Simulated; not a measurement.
# From PBE to G0W0: MoS2/MoS2 (multilayer of trigonal-prismatic sheets), part 2 of 2

Wanted: the fundamental gap of MoS2/MoS2 (multilayer of trigonal-prismatic sheets) with a many-body correction, and what it costs.

PBE, then G0W0 on it, plane waves, PAW. Known limits of the many-body steps: not at the basis limit; coarse mesh for a sheet; no spin-orbit coupling.

So far. Step 2 (Bands along the symmetry lines): The gap is indirect, with the least direct gap 0.53 eV higher. Step 3 (The quasiparticle correction): The gap on the mesh goes from 1.29 eV to 1.84 eV, a correction of +0.55 eV. Between the two edge states, bare exchange in place of the xc potential would open the gap by 5.04 eV, and correlation takes back 4.49 eV. The start differs from the 1.21 eV found before because this mesh misses an edge.

**3. The quasiparticle correction (continued)**

Level of this step: G0W0 on PBE, plane waves, PAW.

The parts of the quasiparticle energy at the two band edges (eV; QP = start + Σx + Σc − Vxc):

| run | edge | start | Σx | Σc | Vxc | Z | QP |
| --- | --- | --- | --- | --- | --- | --- | --- |
| G0W0 | valence top | -5.43 | -19.39 | 0.84 | -18.63 | 0.73 | -5.34 |
| G0W0 | conduction bottom | -4.14 | -13.66 | -3.65 | -17.94 | 0.74 | -3.51 |

The mesh misses an edge: the PBE gap is 1.29 eV on it and 1.21 eV over path and its own mesh together. Taking the shift of +0.55 eV as rigid gives 1.76 eV for the zone.

**4. What spin-orbit coupling does to the gap**

Spin-orbit coupling can split or shift the edges; a non-collinear run measures by how much.

This step: DFT, PBE with spin-orbit coupling, plane waves, PAW.

The input, input.yaml:

```yaml
crystal:
  lattice:
    - [3.1517644627, 0.0, 0.0]
    - [-1.5758822313, 2.7295080914, 0.0]
    - [0.0, 0.0, 41.6]
  atoms:
    - { symbol: Mo, position: [0.3333333333, 0.6666666667, 0.4271354801] }
    - { symbol: S, position: [0.6666666667, 0.3333333333, 0.4647836221] }
    - { symbol: S, position: [0.6666666667, 0.3333333333, 0.3894521398] }
    - { symbol: Mo, position: [0.6666666667, 0.3333333333, 0.5728645199] }
    - { symbol: S, position: [0.3333333333, 0.6666666667, 0.6105478602] }
    - { symbol: S, position: [0.3333333333, 0.6666666667, 0.5352163779] }
  periodic: [true, true, false]
kpoints:
  mp_grid: { grid: [9, 9, 1] }
  band_path:
    path:
      - [0.0, 0.0, 0.0]
      - [0.5, 0.0, 0.0]
      - [0.3333333333, 0.3333333333, 0.0]
      - [0.1666666667, 0.1666666667, 0.0]
    npoints: 1
hamiltonian:
  xc: pbe
scf:
  occupations: { method: fermi_dirac, width: 0.02 }
  n_extra_bands: 12
magnetization:
  noncollinear: true
  spin_orbit: true
output:
  eigenvalues: true
  write_density: true
  write_potential: true
  elf: true
  volumetric_format: npy
```

Run with:

```bash
dft run input.yaml --threads 3 --pin off --max-ram 92160MiB --backend cuda --events-out ev --progress --plain --runs-dir out --devices 1 --max-vram 13GiB  # rebuilt from the run's record
```

Numbers of over 12 decimals in the logs are rounded to 6 here.

What it wrote:

```text
[...]
GPUs: using 1 of 1 available (devices: 1).
[...]
non-collinear run that drives no moment, with spin-orbit: no starting moment large enough to seed its density (crystal.atoms[].spin), no starting occupations that ask for one, no magnetisation constraint and no magnetic field, so the semilocal B_xc is pinned to zero
[...]
GPU FFT provider: cuFFT
GPU libraries: cuBLAS 13.8.2, cuFFT 12.4.0, cuSOLVER 12.3.4
Crystal: 6 atoms, lattice volume = 357.875 Å³
Basis set: ecut = 420 eV, 6919 PW (Γ)
Bands: 64, of which v1, the nominal top of the filled ones, is band 52 counted from 1 (51 counted from 0)
Symmetry: 12 space group operations + 12 with time reversal
[...]
k-points: 12 of 81
Projection manifold: j_resolved (fully-relativistic pseudo-atomic orbitals)
[...]
GPU buffer pool allocated for 165888 grid points (all kernels)
[...]
SCF iter   1: F=—  HF=-13530.755429 eV  |F-HF|=—  |Δ(HF+E_count)|=         —  Δρ=4.82e-2  dr2=1.26e1  dr2_m=0.00e0 (ungated)  ethr=3.10e-3  |M|=0.00e0 ∫|m|=0.00e0 μB  |m|>n=0.0e0 m-floor=0.0e0 τ_xc=0.0e0  β_m=0.30  ⟨swp⟩=11.2  Hψ=2843  notcnv=0
[...]
spin=Noncollinear: Resta preconditioning applied to the charge; magnetization (m_x, m_y, m_z) channels mix plain (no charge-response kernel on spin).
SCF iter   2: F=—  HF=-13528.298426 eV  |F-HF|=—  |Δ(HF+E_count)|=    2.46e0  Δρ=1.75e-2  dr2=1.52e0  dr2_m=0.00e0 (ungated)  ethr=3.10e-3  |M|=0.00e0 ∫|m|=0.00e0 μB  |m|>n=0.0e0 m-floor=0.0e0 τ_xc=0.0e0  β_m=0.32  ⟨swp⟩=4.3  Hψ=1020  notcnv=0  defer=58
[...]
SCF iter  11: F=-13527.904938 eV  HF=-13527.904938 eV  |F-HF|=4.65e-9  |Δ(HF+E_count)|=   1.08e-8  Δρ=1.08e-6  dr2=7.58e-9  dr2_m=0.00e0 (ungated)  ethr=1.92e-10  |M|=0.00e0 ∫|m|=0.00e0 μB  |m|>n=0.0e0 m-floor=0.0e0 τ_xc=0.0e0  ⟨swp⟩=14.8  Hψ=1790  notcnv=0
SCF 1 converged in 11 iterations: F = -13527.904938 eV  dr2 = 7.58e-9
[...]
concurrent solve slots: 2 of 3 are kept, ahead of what memory takes: no pass of the eigensolver takes more rounds on 2
[...]
SCF converged after 11 iterations
Magnetization: |M| = 0.0000 μB,  M = (+0.0000, +0.0000, +0.0000) μB
Absolute magnetization: 0.0000 μB (∫|m|)
  site 0: m = (+0.0000, +0.0000, +0.0000) μB, |m| = 0.0000 μB  (R = 0.99 Å)
  site 1: m = (+0.0000, +0.0000, +0.0000) μB, |m| = 0.0000 μB  (R = 0.99 Å)
  site 2: m = (+0.0000, +0.0000, +0.0000) μB, |m| = 0.0000 μB  (R = 0.99 Å)
  site 3: m = (+0.0000, +0.0000, +0.0000) μB, |m| = 0.0000 μB  (R = 0.99 Å)
  site 4: m = (+0.0000, +0.0000, +0.0000) μB, |m| = 0.0000 μB  (R = 0.99 Å)
  site 5: m = (+0.0000, +0.0000, +0.0000) μB, |m| = 0.0000 μB  (R = 0.99 Å)
Free energy (F): -13527.904938 eV
[...]
Internal energy: -13527.904938 eV  (E = F + TS)
E sigma→0 (E₀):  -13527.904938 eV
Fermi energy:    -4.810860 eV
[...]
--- Band table (eV; the first three rows and the last of 12) ---
  k-point 0: bands = [... 48 lower, -6.1820, -6.1820, -5.4228, -5.4228, -3.1448, -3.1448, -3.1222, -3.1222, ... 8 higher]
  k-point 1: bands = [... 48 lower, -6.2210, -6.2210, -5.7026, -5.7026, -3.3335, -3.3335, -3.2893, -3.2893, ... 8 higher]
  k-point 2: bands = [... 48 lower, -6.5625, -6.5625, -6.4788, -6.4788, -3.8818, -3.8818, -3.5319, -3.5319, ... 8 higher]
  k-point 11: bands = [... 48 lower, -6.0187, -6.0187, -5.8419, -5.8419, -4.1423, -4.1423, -4.1400, -4.1400, ... 8 higher]
```

Wall time 9.3 s (1 × NVIDIA H100 80GB HBM3 (shared by 6 runs) with 3 threads of AMD EPYC 7R13 (Zen 3), shared host); peak memory 1.2 GiB; 20 s of CPU time.

Numbers from this step:

```yaml
gap: 1.207 eV
valence_top_at: Γ
conduction_bottom_at: k = (0.167, 0.167, 0.000)
least_direct_gap: 1.700 eV
cell_height: 41.60 Å
thickness_between_outer_atoms: 9.198 Å
ionisation_potential_top_face: 5.423 eV
electron_affinity_top_face: 4.216 eV
```

The gap stands −0.01 eV against PBE.

With spin-orbit coupling the PBE gap goes from 1.214 eV to 1.207 eV, a change of −0.006 eV, read at the same corners and edge points and on the mesh. Added to the G0W0 gap, 1.765 eV (1.836 eV on the mesh, less 0.072 eV for edges off it), it gives 1.758 eV.

**5. Results**

```json
{
  "PBE gap": "1.21 eV, indirect",
  "G0W0 gap on the mesh": "1.84 eV, from k = Γ to k = (0.111, 0.222, 0.000)",
  "G0W0 gap over the zone (rigid shift)": "1.76 eV",
  "with the spin-orbit change": "1.76 eV",
  "GW settings": "9×9×1 mesh, 475 empty bands, screening to 70 eV",
  "known limits": "not at the basis limit; coarse mesh for a sheet"
}
```

What this shows: The correction moves the gap on the mesh from 1.29 eV to 1.84 eV (+0.55 eV): the valence edge shifts by +0.08 eV and the conduction edge by +0.63 eV on the run's own scale; in a sheet such absolute shifts are far from their band limit. Z is 0.73 and 0.74 at the edges, as usual for well-defined quasiparticles. The GW step took 2 min, about 12 times the 10 s of the PBE step. The run is at finite bands, cutoff and mesh; with a second rung (216 bands and 38 eV gave 1.79 eV, 501 bands and 70 eV 1.84 eV), a line in one over the bands estimates the limit at 1.87 eV on this mesh. The mesh in the plane is coarse for a sheet; gap and any exciton binding can still move on denser ones.

[Paths, hosts, dates, memory and timing lines, banners, echoed tables and standing remarks are left out of the program output.]

[Logs are printed without paths, hosts, clocks, repeated set-up lines and the standing remarks that a program may print on its own settings, such as how far it seeks lower states.]

[Runs of the session that timed out or met a known fault of the program may be left out.]

[Cells called generated may have been cut or substituted from an entry of the Crystallography Open Database or the Materials Project.]

[Hosts, paths, dates, database ids (printed as entryN), source tags and the programs' standing remarks are cut or masked in the printed files.]
